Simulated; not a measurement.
## Nb2NF2 monolayer: phonon inputs changed

Wanted: the effect of changed and faulty phonon settings on Nb2NF2 monolayer.

Method: DFT PBE, scalar-relativistic, plane waves, PAW; PAW set soft_1.

Most raw output is cut from this account.

## Step 1: Set-up

The cell holds 5 atoms: 1 N, 2 Nb and 2 F. Its edges and angles: a = 3.274 Å, b = 3.274 Å, c = 33.200 Å, α = 90.0°, β = 90.0°, γ = 120.0°. Vacuum lies along c.

## Step 2: Zone-centre response

The cell comes from relaxations at this level that are not shown. The zone centre comes first: it holds the modes that light can see, as far as symmetry allows. No field response is asked, since the mesh shows no gap.

Input file input.yaml:

```yaml
crystal:
  lattice:
    - [3.2736513786, 0.0, 0.0]
    - [-1.6368256893, 2.835065257, 0.0]
    - [0.0, 0.0, 33.2]
  atoms:
    - { symbol: "N", position: [0.0, 0.0, 0.3012048193] }
    - { symbol: Nb, position: [0.3333333333, 0.6666666667, 0.3318222846] }
    - { symbol: Nb, position: [0.6666666667, 0.3333333333, 0.270587354] }
    - { symbol: F, position: [0.6666666667, 0.3333333333, 0.3715011905] }
    - { symbol: F, position: [0.3333333333, 0.6666666667, 0.230908448] }
  periodic: [true, true, false]
kpoints:
  mp_grid: { grid: [12, 12, 1] }
hamiltonian:
  xc: pbe
  pseudopotentials: { kind: paw, paw: { folder: soft_1 } }
scf:
  occupations: { method: methfessel_paxton, width: 0.2 }
output:
  eigenvalues: true
phonons:
  method: dfpt
```

The run is started by

```sh
$ dft run input.yaml --threads 4 --pin off --max-ram 16384MiB --backend cpu --events-out ev --progress --plain --runs-dir out
```

Wall time 2.6 min (4 threads of Arm Neoverse V2, shared host); peak memory 1.6 GiB; 9.9 min of CPU time.

Numbers from this step:

```
gap on the k-mesh                                       : 0 eV
sum-rule residual before enforcement                    : 2.55e-5 eV/Å²
point group                                             : -3m
area per atom                                           : 1.856 Å²
highest optical mode at the zone centre (no LO-TO term) : 626.1 cm⁻¹
lowest optical zone-centre mode                         : 151 cm⁻¹
```

Patterns of degenerate modes are one choice out of their space. Modes at Γ, with each element's share of the kinetic energy:

| mode | frequency (cm⁻¹) | symmetry | N % | Nb % | F % |
| --- | --- | --- | --- | --- | --- |
| 1 | 0.0 | acoustic | 6 | 78 | 16 |
| 2 | 0.0 | acoustic | 6 | 78 | 16 |
| 3 | 0.0 | acoustic | 6 | 78 | 16 |
| 4 | 151.0 | Eg | 0 | 65 | 35 |
| 5 | 151.0 | Eg | 0 | 65 | 35 |
| 6 | 209.6 | Eu | 0 | 16 | 84 |
| 7 | 209.6 | Eu | 0 | 16 | 84 |
| 8 | 240.0 | Eg | 0 | 35 | 65 |
| 9 | 240.0 | Eg | 0 | 35 | 65 |
| 10 | 262.9 | A1g | 0 | 54 | 46 |
| 11 | 324.7 | A2u | 76 | 14 | 10 |
| 12 | 391.7 | A2u | 18 | 7 | 74 |
| 13 | 410.4 | A1g | 0 | 46 | 54 |
| 14 | 626.1 | Eu | 94 | 6 | 0 |
| 15 | 626.1 | Eu | 94 | 6 | 0 |

Displacements in mode 5 (151.0 cm⁻¹), the largest set to 1:
```
N1   0.00  0.00  0.00
Nb2  0.62 -0.08  0.00
Nb3 -0.62  0.08  0.00
F4   1.00 -0.13  0.00
F5  -1.00  0.13  0.00
```

Displacements in mode 13 (410.4 cm⁻¹), the largest set to 1:
```
N1   0.00  0.00  0.00
Nb2  0.00  0.00 -0.42
Nb3  0.00  0.00  0.42
F4   0.00  0.00  1.00
F5   0.00  0.00 -1.00
```

Before it was imposed, the acoustic sum rule was missed by 2.6e-5 eV/Å². Small misses are needed for a sound result but don't prove that mesh and cutoff are converged. The lowest optical mode is real, 151 cm⁻¹.

## Step 3: Response at finite wavevector

Stability and thermal properties need the whole zone. Linear response on a 6×6×1 q mesh gives force constants as far as a supercell of that size would.

input.yaml: that of step 2 with these lines changed.

```diff
@@ -23 +23,10 @@
   method: dfpt
+  qmesh: [6, 6, 1]
+  temperatures: { t_max: 1000, t_step: 50 }
+  qpath:
+    path:
+      - [0.0, 0.0, 0.0]
+      - [0.5, 0.0, 0.0]
+      - [0.33333333, 0.33333333, 0.0]
+      - [0.0, 0.0, 0.0]
+    npoints: 10
```

The job ended after 33 min (4 threads; peak memory 2.8 GiB).

Numbers from this step:

```
sum-rule residual before enforcement                    : 5.54e-5 eV/Å²
lowest frequency on the path                            : -164.1 cm⁻¹
highest frequency on the path or at a solved wavevector : 642.5 cm⁻¹
lowest mode on the q mesh (acoustic modes at Γ apart)   : -164.1 cm⁻¹
```

Frequencies (cm⁻¹) solved at each irreducible wavevector; negative means imaginary. Frequencies by wavevector, by row:

| q in reciprocal lattice units | star | mode 1 | mode 2 | mode 3 | mode 4 | mode 13 | mode 14 | mode 15 |
| --- | --- | --- | --- | --- | --- | --- | --- | --- |
| 0 0 0 | 1 | 0 | 0 | 0 | 151 | 410.4 | 626.1 | 626.1 |
| 0 0.1667 0 | 6 | -90.6 | -43.6 | 41.3 | 121.8 | 380.9 | 619.8 | 626 |
| 0 0.3333 0 | 6 | -122.2 | -49.6 | 124.4 | 154 | 416 | 630.7 | 634.9 |
| 0 -0.5 0 | 3 | -164.1 | -78.5 | 162.7 | 172.5 | 437.1 | 617.8 | 633.1 |
| 0.1667 0.1667 0 | 6 | -129 | -53.1 | 117.7 | 135.1 | 401.5 | 630.2 | 632.5 |
| 0.1667 0.3333 0 | 12 | -144.9 | -77.3 | 134.1 | 164.8 | 430.1 | 627.7 | 638.9 |
| 0.3333 0.3333 0 | 2 | -120 | -16.4 | -16.4 | 193.1 | 436.1 | 640 | 640 |

Symmetry leaves 7 wavevectors to solve. The lowest mode among them, the acoustic zeros apart, lies at q = (0, -0.5, 0) and is imaginary, 164.1i cm⁻¹, so the energy falls along it.

## Step 4: Test: three SCF iterations

The change under test: three SCF iterations. The ground state may not be reached. Against the base run the input also has no q mesh.

input.yaml: that of step 3 with these lines changed.

```diff
@@ -19,2 +19,3 @@
   occupations: { method: methfessel_paxton, width: 0.2 }
+  max_iter: 3
 output:
@@ -23,10 +24 @@
   method: dfpt
-  qmesh: [6, 6, 1]
-  temperatures: { t_max: 1000, t_step: 50 }
-  qpath:
-    path:
-      - [0.0, 0.0, 0.0]
-      - [0.5, 0.0, 0.0]
-      - [0.33333333, 0.33333333, 0.0]
-      - [0.0, 0.0, 0.0]
-    npoints: 10
```

It took 6.9 s on 4 threads; peak memory 0.71 GiB.

The fault put into the input: too few SCF iterations.

## Step 5: Test: response accuracy low

The change under test: response accuracy low. The key sets when the response loops end. Against the base run the input also has a 2×2×1 q mesh.

input.yaml: that of step 4 with these lines changed.

```diff
@@ -19,3 +19,2 @@
   occupations: { method: methfessel_paxton, width: 0.2 }
-  max_iter: 3
 output:
@@ -24 +23,11 @@
   method: dfpt
+  qmesh: [2, 2, 1]
+  temperatures: { t_max: 1000, t_step: 50 }
+  qpath:
+    path:
+      - [0.0, 0.0, 0.0]
+      - [0.5, 0.0, 0.0]
+      - [0.33333333, 0.33333333, 0.0]
+      - [0.0, 0.0, 0.0]
+    npoints: 10
+  response_accuracy: low
```

Elapsed: 4 min, on 4 threads; peak memory 1.5 GiB.

The run was cut off at the time limit after its SCF cycle had converged; no result of it is taken.

The program's message: “Warning: r”

## Step 6: Test: Gaussian smearing 0.3 eV

The change under test: Gaussian smearing 0.3 eV. Smearing changes how the states near the Fermi level or the gap screen a displacement. Against the base run the input also has a 2×2×1 q mesh.

input.yaml: that of step 5 with these lines changed.

```diff
@@ -18,3 +18,3 @@
 scf:
-  occupations: { method: methfessel_paxton, width: 0.2 }
+  occupations: { method: gaussian, width: 0.3 }
 output:
@@ -32,2 +32 @@
     npoints: 10
-  response_accuracy: low
```

Elapsed: 4 min, on 4 threads; peak memory 1.6 GiB.

The run was cut off at the time limit after its SCF cycle had converged; no result of it is taken.

The program's message: “Warning: r”

## Step 7: What came out

```
highest optical mode at the zone centre (no LO-TO term), base : 626 cm⁻¹
lowest optical zone-centre mode, base                         : 151 cm⁻¹
```

With three SCF iterations the run did not converge: too few SCF iterations. With response accuracy low the run was stopped at its time limit after 240 s, which says nothing on the setting. With Gaussian smearing 0.3 eV the run was stopped at its time limit after 240 s, which says nothing on the setting. The base run itself has imaginary modes: it ran to its end, but the structure is not a minimum. With no gap, or one that is small against the smearing, the frequencies hang on the k mesh and the smearing, most of all near Kohn anomalies. The phonon runs are without spin polarisation, although the cell has an odd electron count. In a sheet or slab the interpolated bending branch near Γ is rough, since the rotational sum rule isn't imposed. The starting cell was built on a prototype and not taken from a measurement. These are harmonic frequencies at zero temperature: anharmonic shifts, linewidths and thermal expansion are left out.

[Logs are printed without paths, hosts, clocks, repeated set-up lines and the standing remarks that a program may print on its own settings, such as how far it seeks lower states.]

[Hosts, paths, dates, database ids (printed as entryN), source tags and the programs' standing remarks are cut or masked in the printed files.]
